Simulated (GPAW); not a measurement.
# Near-edge structure at the O K edge of Sr2Ti2O5 (Cmmm), part 2 of 4

What does one-electron theory with a core hole give for the O K edge of Sr2Ti2O5 (Cmmm)?

GPAW 26.7.0; X-ray absorption from dipole matrix elements to empty bands, plane-wave PAW LDA.

So far. Step 2 (The field without a hole): The mesh shows no gap, so the system is treated as a metal and the core electron is put at the Fermi level (neutral cell). Step 3 (Spectrum without a core hole, O atom 5): Main maxima below 24 eV (height): 1.3 eV (1.72), 3.6 eV (1.65), 5.5 eV (1.92), 9.0 eV (0.87), 12.6 eV (1.54) and 19.8 eV (0.85).

### Step 4. Spectrum without a core hole, O atom 6

This cheap baseline ignores the attraction of the hole: it shows the absorber's empty states as they are in the ground state. The data set with a hole of occupation 0 only carries the core orbital.

The absorber has 2 Ti at 1.98 Å (bent, 169°, site symmetry 2mm).

xas.py

```python
import numpy as np
from ase import Atoms
from ase.parallel import parprint, paropen
from gpaw import GPAW, PW, FermiDirac, Mixer, MixerDif, setup_paths
from gpaw.test import gen
setup_paths.insert(0, '.')
gen('O', name='nch1s', xcname='LDA', corehole=(1, 0, 0), write_xml=True)
from gpaw.mpi import world
world.barrier()

atoms = Atoms('Sr2Ti2O5',
    cell=[[3.90773, -3.975337, 0],
     [3.90773, 3.975337, 0],
     [0, 0, 3.940037]],
    scaled_positions=[[0.246496, 0.753504, 0],
     [0.753504, 0.246496, 0],
     [0.249601, 0.249601, 0.5],
     [0.750399, 0.750399, 0.5],
     [0, 0, 0.5],
     [0.274803, 0.274803, 0],
     [0.725197, 0.725197, 0],
     [0.5, 0, 0.5],
     [0, 0.5, 0.5]],
    pbc=True)
atoms.calc = calc = GPAW(legacy_gpaw=True, mode=PW(500), xc='LDA', setups={5: 'nch1s'},
    kpts={'size': (6, 6, 9), 'gamma': True}, occupations=FermiDirac(0.1),
    charge=0, mixer=Mixer(0.1, 5, 50), maxiter=150,
    convergence={'density': 0.0001}, txt='scf.txt')
energy = atoms.get_potential_energy() + calc.get_reference_energy()
ef = calc.get_fermi_level()
out = dict(energy=energy, fermi=ef, forces=atoms.get_forces().tolist())
parprint(f'all-electron energy {energy:.4f} eV, Fermi level {ef:.4f} eV')
ev = np.array([[calc.get_eigenvalues(k, s) for k in range(len(calc.get_ibz_k_points()))] for s in range(calc.get_number_of_spins())])
out['homo'], out['lumo'], out['counts'] = ev[ev < ef].max(), ev[ev > ef].min(), sorted(set((ev < ef).sum((0, 2)).tolist()))
out['filled'] = (ev[:, 0] < ef).sum(1).tolist()

from ase.units import Ha
from gpaw.xas import dipole_matrix_elements
nb = int(calc.get_number_of_electrons() / 2) + 86
top, nb = nb, nb + 8 + nb // 12
nscf = calc.fixed_density(kpts={'size': (4, 4, 5), 'gamma': True}, nbands=nb,
    convergence={'bands': top, 'eigenstates': 1e-5}, maxiter=60, txt='nscf.txt')
cell = atoms.cell.array
ops = [cell.T @ U.T @ np.linalg.inv(cell.T) for U in nscf.wfs.kd.symmetry.op_scc]
E = np.arange(-25, 34, 0.1)
fwhm = np.interp(E, [4, 25], [0.9, 3.5])
Y, X, zero, highest = 0, 0, 1e9, 1e9
for spin in range(nscf.get_number_of_spins()):
    wfs = nscf.wfs
    A = dipole_matrix_elements(wfs.setups[5])
    eps = np.zeros((wfs.kd.nibzkpts, nb))
    d = np.zeros((3, A.shape[1], wfs.kd.nibzkpts, nb), complex)
    for kpt in wfs.kpt_u:
        if kpt.s == spin and 5 in kpt.P_ani:
            eps[kpt.k] = kpt.eps_n * Ha
            d[:, :, kpt.k] = (kpt.weight * wfs.nspins / 2) ** 0.5 * np.inner(A, kpt.P_ani[5])
    world.sum(eps)
    world.sum(d)
    T = np.einsum('amkn,bmkn->abkn', d, d.conj()).real
    T = sum(np.einsum('ai,ijkn,bj->abkn', R, T, R) for R in ops) / len(ops)
    empty = eps > ef
    zero, highest = min(zero, eps[empty].min()), min(highest, eps[:, top - 1].min())
    lines = [(eps, T, empty)] if spin == 0 else lines + [(eps, T, empty)]
for eps, T, empty in lines:
    f = np.einsum('aakn->akn', T).reshape(3, -1)
    x = eps.ravel() - zero
    w = np.interp(x, E, fwhm) / 2.35482
    g = np.exp(-0.5 * ((E[:, None] - x) / w) ** 2) / (w * (2 * np.pi) ** 0.5)
    Y = Y + (f * empty.ravel()) @ g.T
    X = X + (f * ~empty.ravel()) @ g.T
out.update(E=E.round(2).tolist(), xas=Y.tolist(), xes=X.tolist(), zero=zero, valid=highest - zero, nk=len(eps), nb=nb)
for i in range(0, len(E), 10):
    parprint(f'{E[i]:7.2f}', *(f'{v:10.3e}' for v in Y[:, i]))
import json
with paropen('out.json', 'w') as f:
    json.dump(out, f)
```

The run is started by

```console
$ OMP_NUM_THREADS=1 mpirun -n 4 gpaw python xas.py
```

Numbers of over 12 decimals in the logs are rounded to 6 here.

What it wrote:

```text
Input parameters:
  convergence: {density: 0.0001}
  kpts: {gamma: True,
         size: (6, 6, 9)}
  maxiter: 150
  mixer: {backend: pulay,
          beta: 0.1,
          method: separate,
          nmaxold: 5,
          weight: 50}
  mode: {ecut: 500.0,
         name: pw}
  occupations: {fixmagmom: False,
                name: fermi-dirac,
                width: 0.1}
  setups: {5: nch1s}

Initialize ...

[...]
*p    :     0.662075
*d    :     0.000000
--------------------------------

Diagonalizing with gridspacing h=0.050

state   all-electron     PAW
-------------------------------
2s:      -0.872866    -0.873954
2p:      -0.337925    -0.341740
*d:                    0.050276
*f:                    0.077289
-------------------------------
all-electron energy -229354.3082 eV, Fermi level 7.9573 eV
[...]
32.00  7.375e-05  8.910e-05  6.465e-05
  33.00  6.879e-05  9.221e-05  7.654e-05
[key lines of the parts left out:]
Converged after 17 iterations.
Dipole moment: (-0.000000, 0.000000, -0.000000) |e|*Ang
Free energy:    -73.478252
Fermi level: 7.95726
```

Wall time 1.7 min (4 MPI ranks of Arm Neoverse V2, shared host); peak memory 0.37 GiB.

The O K spectrum, O atom 6, no core hole (energy from the lowest empty level; intensity scaled to a mean of 1 over the first 20 eV; polarised curves are means over the symmetry-equivalent atoms):

| E (eV) | isotropic | ε ∥ x | ε ∥ y | ε ∥ z |
| --- | --- | --- | --- | --- |
| -2.0 | 0.00 | 0.00 | 0.00 | 0.00 |
| -1.4 | 0.00 | 0.00 | 0.00 | 0.00 |
| -0.8 | 0.01 | 0.01 | 0.00 | 0.01 |
| -0.2 | 0.16 | 0.21 | 0.13 | 0.13 |
| 0.4 | 0.69 | 1.13 | 0.73 | 0.21 |
| 1.0 | 1.51 | 2.58 | 1.58 | 0.36 |
| 1.6 | 1.80 | 2.78 | 2.42 | 0.20 |
| 2.2 | 0.70 | 1.14 | 0.83 | 0.14 |
| 2.8 | 0.41 | 0.60 | 0.11 | 0.52 |
| 3.4 | 0.82 | 0.88 | 0.24 | 1.34 |
| 4.0 | 1.32 | 1.44 | 0.68 | 1.84 |
| 4.6 | 1.72 | 1.59 | 1.29 | 2.28 |
| 5.2 | 2.15 | 1.34 | 1.45 | 3.64 |
| 5.8 | 1.99 | 1.74 | 1.71 | 2.52 |
| 6.4 | 1.68 | 2.15 | 2.15 | 0.73 |
| 7.0 | 1.18 | 1.53 | 1.75 | 0.25 |
| 7.6 | 0.71 | 0.85 | 1.11 | 0.19 |
| 8.2 | 0.56 | 0.55 | 0.81 | 0.31 |
| 8.8 | 0.55 | 0.50 | 0.74 | 0.41 |
| 9.4 | 0.65 | 0.62 | 0.81 | 0.51 |
| 10.0 | 0.81 | 0.72 | 0.89 | 0.83 |
| 10.6 | 0.98 | 0.71 | 0.92 | 1.32 |
| 11.2 | 1.09 | 0.70 | 0.91 | 1.67 |
| 11.8 | 1.14 | 0.80 | 0.90 | 1.71 |
| 12.4 | 1.17 | 0.95 | 0.90 | 1.65 |
| 13.0 | 1.14 | 1.00 | 0.84 | 1.57 |
| 13.6 | 0.98 | 0.87 | 0.70 | 1.36 |
| 14.2 | 0.77 | 0.65 | 0.56 | 1.11 |
| 14.8 | 0.64 | 0.47 | 0.50 | 0.94 |
| 15.4 | 0.60 | 0.38 | 0.55 | 0.86 |
| 16.0 | 0.62 | 0.37 | 0.69 | 0.81 |
| 16.6 | 0.69 | 0.43 | 0.87 | 0.77 |
| 17.2 | 0.77 | 0.53 | 1.01 | 0.77 |
| 17.8 | 0.83 | 0.67 | 1.05 | 0.77 |
| 18.4 | 0.85 | 0.80 | 1.00 | 0.74 |
| 19.0 | 0.83 | 0.91 | 0.91 | 0.66 |
| 19.6 | 0.78 | 0.97 | 0.82 | 0.54 |
| 20.2 | 0.71 | 0.96 | 0.74 | 0.44 |
| 20.8 | 0.64 | 0.88 | 0.68 | 0.37 |
| 21.4 | 0.58 | 0.78 | 0.62 | 0.33 |
| 22.0 | 0.53 | 0.71 | 0.58 | 0.31 |
| 22.6 | 0.50 | 0.67 | 0.54 | 0.30 |
| 23.2 | 0.49 | 0.65 | 0.52 | 0.29 |
| 23.8 | 0.48 | 0.66 | 0.49 | 0.30 |
| 24.4 | 0.49 | 0.68 | 0.48 | 0.31 |
| 25.0 | 0.50 | 0.70 | 0.48 | 0.32 |
| 25.6 | 0.52 | 0.73 | 0.49 | 0.35 |
| 26.2 | 0.55 | 0.75 | 0.51 | 0.38 |
| 26.8 | 0.58 | 0.78 | 0.53 | 0.43 |
| 27.4 | 0.61 | 0.79 | 0.56 | 0.49 |
| 28.0 | 0.64 | 0.79 | 0.58 | 0.55 |
| 28.6 | 0.66 | 0.78 | 0.61 | 0.60 |
| 29.2 | 0.68 | 0.78 | 0.65 | 0.63 |
| 29.8 | 0.70 | 0.78 | 0.70 | 0.63 |
| 30.4 | 0.73 | 0.79 | 0.78 | 0.63 |
| 31.0 | 0.77 | 0.80 | 0.86 | 0.64 |
| 31.6 | 0.81 | 0.81 | 0.93 | 0.67 |

Main maxima below 24 eV (height): 1.4 eV (1.93), 5.4 eV (2.18), 12.6 eV (1.17) and 18.3 eV (0.85). 

The same matrix elements for filled bands give the O K emission of O atom 6 (ground-state approximation; energy from the lowest empty level, largest value 1):

| E (eV) | emission |
| --- | --- |
| -24.00 | 0.00 |
| -23.25 | 0.00 |
| -22.50 | 0.00 |
| -21.75 | 0.00 |
| -21.00 | 0.00 |
| -20.25 | 0.00 |
| -19.50 | 0.00 |
| -18.75 | 0.00 |
| -18.00 | 0.00 |
| -17.25 | 0.00 |
| -16.50 | 0.00 |
| -15.75 | 0.00 |
| -15.00 | 0.00 |
| -14.25 | 0.00 |
| -13.50 | 0.00 |
| -12.75 | 0.00 |
| -12.00 | 0.00 |
| -11.25 | 0.00 |
| -10.50 | 0.00 |
| -9.75 | 0.00 |
| -9.00 | 0.00 |
| -8.25 | 0.00 |
| -7.50 | 0.02 |
| -6.75 | 0.37 |
| -6.00 | 0.68 |
| -5.25 | 0.99 |
| -4.50 | 0.78 |
| -3.75 | 0.83 |
| -3.00 | 0.36 |
| -2.25 | 0.04 |
| -1.50 | 0.00 |
| -0.75 | 0.01 |
| 0.00 | 0.02 |
| 0.75 | 0.00 |
| 1.50 | 0.00 |
| 2.25 | 0.00 |
| 3.00 | 0.00 |

Emission maxima: -5.2 eV (1.00) and -3.8 eV (0.84).

### Step 5. Supercell without a hole, the energy reference

The photon energy needs a difference of total energies, so the cell and mesh of the coming hole run are first run without a hole.

scf.py

```python
import numpy as np
from ase import Atoms
from ase.parallel import parprint, paropen
from gpaw import GPAW, PW, FermiDirac, Mixer, MixerDif, setup_paths
from gpaw.test import gen
setup_paths.insert(0, '.')
gen('O', name='nch1s', xcname='LDA', corehole=(1, 0, 0), write_xml=True)
from gpaw.mpi import world
world.barrier()

atoms = Atoms('Sr4Ti4O10',
    cell=[[3.90773, -3.975337, 3.940037],
     [3.90773, 3.975337, 3.940037],
     [-3.90773, 3.975337, 3.940037]],
    scaled_positions=[[0.746496, 0.753504, 0.5],
     [0.246496, 0.753504, 0],
     [0.253504, 0.246496, 0.5],
     [0.753504, 0.246496, 0],
     [0.25, 0.249601, 0.000399],
     [0.75, 0.249601, 0.500399],
     [0.25, 0.750399, 0.499601],
     [0.75, 0.750399, 0.999601],
     [0.25, 0, 0.25],
     [0.75, 0, 0.75],
     [0, 0.274803, 0.725197],
     [0.5, 0.274803, 0.225197],
     [0, 0.725197, 0.274803],
     [0.5, 0.725197, 0.774803],
     [0.5, 0, 0],
     [0, 0, 0.5],
     [0, 0.5, 0],
     [0.5, 0.5, 0.5]],
    pbc=True)
atoms.calc = calc = GPAW(legacy_gpaw=True, mode=PW(500), xc='LDA', setups={8: 'nch1s'},
    kpts={'size': (3, 3, 3), 'gamma': True}, occupations=FermiDirac(0.1),
    charge=0, mixer=Mixer(0.1, 5, 50), maxiter=150,
    convergence={'density': 0.0001}, txt='scf.txt')
energy = atoms.get_potential_energy() + calc.get_reference_energy()
ef = calc.get_fermi_level()
out = dict(energy=energy, fermi=ef, forces=atoms.get_forces().tolist())
parprint(f'all-electron energy {energy:.4f} eV, Fermi level {ef:.4f} eV')
ev = np.array([[calc.get_eigenvalues(k, s) for k in range(len(calc.get_ibz_k_points()))] for s in range(calc.get_number_of_spins())])
out['homo'], out['lumo'], out['counts'] = ev[ev < ef].max(), ev[ev > ef].min(), sorted(set((ev < ef).sum((0, 2)).tolist()))
out['filled'] = (ev[:, 0] < ef).sum(1).tolist()
import json
with paropen('out.json', 'w') as f:
    json.dump(out, f)
```

The run is started by

```console
$ OMP_NUM_THREADS=1 mpirun -n 4 gpaw python scf.py
```

What it wrote:

```text
Input parameters:
  convergence: {density: 0.0001}
  kpts: {gamma: True,
         size: (3, 3, 3)}
  maxiter: 150
  mixer: {backend: pulay,
          beta: 0.1,
          method: separate,
          nmaxold: 5,
          weight: 50}
  mode: {ecut: 500.0,
         name: pw}
  occupations: {fixmagmom: False,
                name: fermi-dirac,
                width: 0.1}
  setups: {8: nch1s}

Initialize ...

[...]
2s(2) :    -0.872866     1.079797
*s    :     0.127134
2p(4) :    -0.337925     0.876472
*p    :     0.662075
*d    :     0.000000
--------------------------------

Diagonalizing with gridspacing h=0.050

state   all-electron     PAW
-------------------------------
2s:      -0.872866    -0.873954
2p:      -0.337925    -0.341740
*d:                    0.050276
*f:                    0.077289
-------------------------------
all-electron energy -458708.6075 eV, Fermi level 7.9678 eV
[key lines of the parts left out:]
Converged after 18 iterations.
Dipole moment: (0.000000, -0.000000, -0.000000) |e|*Ang
Free energy:   -146.943207
Fermi level: 7.96776
```

It took 44 s on 4 MPI ranks; peak memory 0.36 GiB.

Reference energy: -458708.607 eV with the cores included.

(Continued in part 3 of 4.)

[Banner, clock and machine lines of the logs are left out without a mark of their own.]

[Logs are printed without paths, hosts, clocks, repeated set-up lines and the standing remarks that a program may print on its own settings, such as how far it seeks lower states.]

[Hosts, paths, dates, database ids (printed as entryN), source tags and the programs' standing remarks are cut or masked in the printed files.]

[Lists of maxima count a maximum above −3 eV only where it reaches 4 % of the highest in the window and stands out from its surroundings by 2 % of it (1.5 % where it reaches 55 %); shoulders and weaker maxima are passed over, and of the rest the first, up to two pre-edge ones and the few strongest are named.]
